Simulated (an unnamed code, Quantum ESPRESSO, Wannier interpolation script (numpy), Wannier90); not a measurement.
# Berry curvature and Hall response of 1T MoI2 monolayer, part 2 of 3

Aim: the intrinsic anomalous Hall and Nernst conductivities of 1T MoI2 monolayer, and how far they are converged.

Quantum ESPRESSO and Wannier90; PBE, plane waves, spinors with spin–orbit coupling; Wannier interpolation.

So far. Step 4 (Self-consistent run): The run ends ferromagnetic, in the typed pattern.

## Step 8: Wannier90

Level of this step: PBE plane-wave DFT on spinors with spin-orbit coupling, PseudoDojo norm-conserving fully relativistic potentials; Wannier functions (Wannier90).

The subspace is chosen for smoothness across the zone with the frozen states kept; with no localisation steps the functions are the projections of the trial orbitals on that subspace.

File w.win:

```
num_wann = 28
num_bands = 94
exclude_bands = 1-8
dis_win_max = 17.13
dis_froz_max = 3.81
dis_num_iter = 40
dis_conv_tol = 1e-7
dis_mix_ratio = 0.8
num_iter = 0
conv_tol = 1e-6
conv_window = 4
num_print_cycles = 50
guiding_centres = true
spinors = true
spn_formatted = true
write_u_matrices = true
begin projections
f=0.000000,-0.000000,0.500000:s;d
f=0.333333,0.666667,0.598082:s;p
f=0.666667,0.333333,0.401918:s;p
end projections
begin unit_cell_cart
ang
 4.01107264 0.00000000 -0.00000000
 -2.00553632 3.47369080 0.00000000
 -0.00000000 0.00000000 16.38000000
end unit_cell_cart
begin atoms_frac
Mo 0.00000000 -0.00000000 0.50000000
I 0.33333333 0.66666667 0.59808180
I 0.66666667 0.33333333 0.40191820
end atoms_frac
mp_grid = 4 4 1
begin kpoints
 0.0000000000 0.0000000000 0.0000000000
 0.0000000000 0.2500000000 0.0000000000
 0.0000000000 0.5000000000 0.0000000000
 ... (the rest of the uniform mesh)
end kpoints
```

The run is started by

```
OMP_NUM_THREADS=1 mpirun -n 4 wannier90.x w > wannier90.out
```

Output:

```text
[excerpt: banners, tables of k-points and intermediate centres left out]
                                    SYSTEM
                                    ------
                              Lattice Vectors (Ang)
                    a_1     4.011073   0.000000  -0.000000
                    a_2    -2.005536   3.473691   0.000000
                    a_3    -0.000000   0.000000  16.380000
                   Unit Cell Volume:     228.22624  (Ang^3)
                        Reciprocal-Space Vectors (Ang^-1)
                    b_1     1.566460   0.904396   0.000000
                    b_2    -0.000000   1.808792  -0.000000
                    b_3     0.000000   0.000000   0.383589
 *----------------------------------------------------------------------------*
 |   Site       Fractional Coordinate          Cartesian Coordinate (Ang)     |
 +----------------------------------------------------------------------------+
 | mo   1   0.00000   0.00000   0.50000   |    0.00000   0.00000   8.19000    |
 | i    1   0.33333   0.66667   0.59808   |   -0.00000   2.31579   9.79658    |
 | i    2   0.66667   0.33333   0.40192   |    2.00554   1.15790   6.58342    |
 *----------------------------------------------------------------------------*
                                ------------
[... cut ...]
  WF centre and spread   10  (  0.000000, -0.000000,  8.190000 )     1.83254634
  WF centre and spread   11  ( -0.000000, -0.000000,  8.190000 )     1.51913504
  WF centre and spread   12  (  0.000000, -0.000000,  8.190000 )     1.83254551
  WF centre and spread   13  ( -0.000018,  2.315805,  9.785209 )     1.32601868
  WF centre and spread   14  ( -0.000018,  2.315805,  9.783928 )     1.29350954
  WF centre and spread   15  ( -0.000001,  2.315794,  9.832822 )     2.25075135
  WF centre and spread   16  ( -0.000001,  2.315794,  9.842691 )     2.13705300
  WF centre and spread   17  (  0.000019,  2.299536,  9.797808 )     2.10100197
  WF centre and spread   18  (  0.000018,  2.294058,  9.809653 )     2.09066328
  WF centre and spread   19  ( -0.000000,  2.332763,  9.797807 )     2.10102028
  WF centre and spread   20  ( -0.000001,  2.338489,  9.809653 )     2.09068873
  WF centre and spread   21  (  2.005555,  1.157886,  6.594791 )     1.32601869
  WF centre and spread   22  (  2.005555,  1.157886,  6.596072 )     1.29350954
  WF centre and spread   23  (  2.005537,  1.157897,  6.547178 )     2.25075136
  WF centre and spread   24  (  2.005537,  1.157897,  6.537309 )     2.13705301
  WF centre and spread   25  (  2.005518,  1.174154,  6.582192 )     2.10100198
  WF centre and spread   26  (  2.005518,  1.179632,  6.570347 )     2.09066328
  WF centre and spread   27  (  2.005537,  1.140928,  6.582193 )     2.10102029
  WF centre and spread   28  (  2.005537,  1.135202,  6.570347 )     2.09068873
  Sum of centres and spreads ( 16.044290, 27.789526,229.320000 )    53.55256426
         Spreads (Ang^2)       Omega I      =    41.544275888
        ================       Omega D      =     0.031353037
                               Omega OD     =    11.976935348
    Final Spread (Ang^2)       Omega Total  =    53.552564273
 Writing checkpoint file w.chk... done
 *---------------------------------------------------------------------------*
 |                               PLOTTING                                    |
 *---------------------------------------------------------------------------*
 *===========================================================================*
 *===========================================================================*
 All done: wannier90 exiting
```

Wannier90's subspace iteration was stopped at its cap, which is common practice; the check of the interpolation is the first test of the model.

This step gave:

| Property | Result |
| --- | --- |
| gauge-invariant spread | 41.54 Å² |
| diagonal spread | 0.03135 Å² |
| off-diagonal spread | 11.98 Å² |
| total spread | 53.55 Å² |

## Step 9: Check of the interpolation

Before any sum the model is held against the path.

File w.win:

```
(the same file with)
geninterp = true
```

The run is started by

```
OMP_NUM_THREADS=1 postw90.x w > geninterp.out
```

Output:

```text
[excerpt: banners, tables of k-points and intermediate centres left out]
                                    SYSTEM
                                    ------
                              Lattice Vectors (Ang)
                    a_1     4.011073   0.000000  -0.000000
                    a_2    -2.005536   3.473691   0.000000
                    a_3    -0.000000   0.000000  16.380000
                   Unit Cell Volume:     228.22624  (Ang^3)
                        Reciprocal-Space Vectors (Ang^-1)
                    b_1     1.566460   0.904396   0.000000
                    b_2    -0.000000   1.808792  -0.000000
                    b_3     0.000000   0.000000   0.383589
 *----------------------------------------------------------------------------*
 |   Site       Fractional Coordinate          Cartesian Coordinate (Ang)     |
 +----------------------------------------------------------------------------+
 | mo   1   0.00000   0.00000   0.50000   |    0.00000   0.00000   8.19000    |
 | i    1   0.33333   0.66667   0.59808   |   -0.00000   2.31579   9.79658    |
 | i    2   0.66667   0.33333   0.40192   |    2.00554   1.15790   6.58342    |
 *----------------------------------------------------------------------------*
 *-------------------------------- POSTW90 -----------------------------------*
 |  Number of Wannier Functions               :                28             |
 |  Number of electrons per state             :                 1             |
 |  Scissor shift applied to conduction bands :             0.000             |
 |  Number of valence bands                   :       not defined             |
 |  Fermi energy (eV)                         :             0.000             |
 |  Output verbosity (1=low, 5=high)          :                 1             |
[... cut ...]
 *----------------------------------------------------------------------------*
 *----------------------------------------------------------------------------*
 *------------------------Generic Band Interpolation--------------------------*
 |  Compute Properties at given k-points      :                 T             |
 |  Calculate band gradients                  :                 F             |
 |  Write data into a single file             :                 T             |
 *----------------------------------------------------------------------------*
 *---------------------------------- K-MESH ----------------------------------*
 +----------------------------------------------------------------------------+
 |                    Distance to Nearest-Neighbour Shells                    |
 |                    ------------------------------------                    |
 |          Shell             Distance (Ang^-1)          Multiplicity         |
 |          -----             -----------------          ------------         |
 +----------------------------------------------------------------------------+
 | The b-vectors are chosen automatically                                     |
 | The following shells are used:                       1,  2                 |
 +----------------------------------------------------------------------------+
 |                        Shell   # Nearest-Neighbours                        |
 |                        -----   --------------------                        |
 |                          1               2                                 |
 |                          2               6                                 |
 +----------------------------------------------------------------------------+
 | Completeness relation is fully satisfied [Eq. (B1), PRB 56, 12847 (1997)]  |
 +----------------------------------------------------------------------------+
 |                  b_k Vectors (Ang^-1) and Weights (Ang^2)                  |
 |                  ----------------------------------------                  |
 |            No.         b_k(x)      b_k(y)      b_k(z)        w_b           |
 |            ---        --------------------------------     --------        |
 +----------------------------------------------------------------------------+
 |                           b_k Directions (Ang^-1)                          |
 |                           -----------------------                          |
 |            No.           x           y           z                         |
 |            ---        --------------------------------                     |
 +----------------------------------------------------------------------------+
 Reading restart information from file w.chk :
 written on   at 23:16:02 ... done
 *---------------------------------------------------------------------------*
 |                      Generic Band Interpolation routines                  |
 *---------------------------------------------------------------------------*
 |                                All done.                                  |
 *---------------------------------------------------------------------------*
 *===========================================================================*
 *===========================================================================*
 All done: postw90 exiting
```

Wannier model against the run's bands. Electronic bands along the path, in eV, zero at the Fermi level; # counts the bands kept:

```csv
point,#13,#14,#15,#16,#17,#18,#19,#20
Γ,-1.62,-1.61,-1.15,-0.39,-0.38,0.02,1.07,1.42
halfway,-1.71,-0.93,-0.68,-0.54,0.44,0.65,0.66,1.09
M,-1.92,-0.93,-0.89,-0.66,0.70,0.92,1.32,1.63
halfway,-1.44,-0.88,-0.75,-0.29,0.66,0.78,0.98,1.47
K,-1.26,-0.86,-0.72,0.23,0.53,0.67,1.04,1.09
halfway,-1.42,-1.02,-0.58,-0.12,0.11,0.72,0.85,1.01
Γ,-1.62,-1.61,-1.15,-0.39,-0.38,0.02,1.07,1.42
```

The same for DFT:

```csv
point,#13,#14,#15,#16,#17,#18,#19,#20
Γ,-1.62,-1.61,-1.15,-0.39,-0.38,0.02,1.07,1.42
M,-1.92,-0.93,-0.89,-0.66,0.70,0.92,1.32,1.63
K,-1.24,-0.84,-0.70,0.22,0.55,0.69,0.98,1.02
Γ,-1.62,-1.61,-1.15,-0.39,-0.38,0.02,1.07,1.42
```

Numbers from this step:

```yaml
miss_along_the_path_near_the_fermi_energy_r_m_s: 0.0271 eV
miss_along_the_path_near_the_fermi_energy_largest: 0.11 eV
```

## Step 10: Hall conductivity by postw90

postw90 sums the same curvature point by point at zero temperature, here on a coarse mesh as a check of size and sign.

File w.win:

```
(the same file with)
berry = true
berry_task = ahc
berry_kmesh = 44 44 1
fermi_energy_min = 0.4235
fermi_energy_max = 2.4235
fermi_energy_step = 0.1
```

The run is started by

```
OMP_NUM_THREADS=1 mpirun -n 4 postw90.x w > ahc.out
```

Output:

```text
[excerpt: banners, tables of k-points and intermediate centres left out]
                                    SYSTEM
                                    ------
                              Lattice Vectors (Ang)
                    a_1     4.011073   0.000000  -0.000000
                    a_2    -2.005536   3.473691   0.000000
                    a_3    -0.000000   0.000000  16.380000
                   Unit Cell Volume:     228.22624  (Ang^3)
                        Reciprocal-Space Vectors (Ang^-1)
                    b_1     1.566460   0.904396   0.000000
                    b_2    -0.000000   1.808792  -0.000000
                    b_3     0.000000   0.000000   0.383589
 *----------------------------------------------------------------------------*
 |   Site       Fractional Coordinate          Cartesian Coordinate (Ang)     |
 +----------------------------------------------------------------------------+
 | mo   1   0.00000   0.00000   0.50000   |    0.00000   0.00000   8.19000    |
 | i    1   0.33333   0.66667   0.59808   |   -0.00000   2.31579   9.79658    |
 | i    2   0.66667   0.33333   0.40192   |    2.00554   1.15790   6.58342    |
 *----------------------------------------------------------------------------*
 *-------------------------------- POSTW90 -----------------------------------*
 |  Number of Wannier Functions               :                28             |
 |  Number of electrons per state             :                 1             |
 |  Scissor shift applied to conduction bands :             0.000             |
 |  Number of valence bands                   :       not defined             |
 |  Fermi energy     :      21 steps from    0.423 to    2.424 eV             |
 |  Output verbosity (1=low, 5=high)          :                 1             |
[... cut ...]
 ==========     0.0007     0.0014    12.6764
 Fermi energy (ev):    1.4235
  Points triggering refinement:    0( 0.00%)
 AHC (S/cm)       x          y          z
 ==========    -0.0024    -0.0014   -25.4884
 Fermi energy (ev):    1.5235
  Points triggering refinement:    0( 0.00%)
 AHC (S/cm)       x          y          z
 ==========    -0.0070    -0.0134   -26.3350
 Fermi energy (ev):    1.6235
  Points triggering refinement:    0( 0.00%)
 AHC (S/cm)       x          y          z
 ==========    -0.0118    -0.0199    -3.9681
 Fermi energy (ev):    1.7235
  Points triggering refinement:    0( 0.00%)
 AHC (S/cm)       x          y          z
 ==========    -0.0178    -0.0476     6.1766
 Fermi energy (ev):    1.8235
  Points triggering refinement:    0( 0.00%)
 AHC (S/cm)       x          y          z
 ==========    -0.0251    -0.0709   -15.6737
 Fermi energy (ev):    1.9235
  Points triggering refinement:    0( 0.00%)
 AHC (S/cm)       x          y          z
 ==========    -0.0119    -0.0757   -52.3894
 Fermi energy (ev):    2.0235
  Points triggering refinement:    4( 0.21%)
 AHC (S/cm)       x          y          z
 ==========     0.0251    -0.0257   -13.4591
 Fermi energy (ev):    2.1235
  Points triggering refinement:   12( 0.62%)
 AHC (S/cm)       x          y          z
 ==========     0.0277    -0.0137  -308.7761
 Fermi energy (ev):    2.2235
  Points triggering refinement:   16( 0.83%)
 AHC (S/cm)       x          y          z
 ==========     0.2095     0.0807   -64.4261
 Fermi energy (ev):    2.3235
  Points triggering refinement:    0( 0.00%)
 AHC (S/cm)       x          y          z
 ==========     0.1211     0.3402    15.6170
 Fermi energy (ev):    2.4235
  Points triggering refinement:    2( 0.10%)
 AHC (S/cm)       x          y          z
 ==========     0.1403     0.2256  -127.9719
 *===========================================================================*
 *===========================================================================*
 All done: postw90 exiting
```

T = 0 K, mesh [44, 44, 1]. Table of anomalous Hall conductivity, xy by shift of the Fermi energy, zero at the Fermi energy typed for the model:

```csv
shift of the Fermi energy (eV),"anomalous Hall conductivity, xy (e²/h)"
-1.000,-0.008
-0.900,0.458
-0.800,1.71
-0.700,0.072
-0.600,0.204
-0.500,0.103
-0.400,0.033
-0.300,0.301
-0.200,1.35
-0.100,0.054
0.000,-0.108
0.100,-0.111
0.200,-0.017
0.300,0.026
0.400,-0.066
0.500,-0.222
0.600,-0.057
0.700,-1.31
0.800,-0.272
0.900,0.066
1.000,-0.541
```

The scan is centred on the Fermi energy typed for the model. At zero temperature and on this coarse mesh it is a rough check: at zero shift it gives -0.108 against -0.109 from the script's dense sum.

(Continued in part 3 of 3.)

[Logs and program files are shortened in this print: banners, set-up blocks, solver, clock and traceback lines can be left out without a mark of their own.]

[Logs are printed without paths, hosts, clocks, repeated set-up lines and the standing remarks that a program may print on its own settings, such as how far it seeks lower states.]

[Hosts, paths, dates, database ids (printed as entryN), source tags and the programs' standing remarks are cut or masked in the printed files.]

[Where a cell is said to come from a database of computed structures, the database is the Materials Project.]

[Lattice constants of own cells that a recipe calls measured were typed without a cited source.]

[This study's Quantum ESPRESSO runs used version 7.5.]
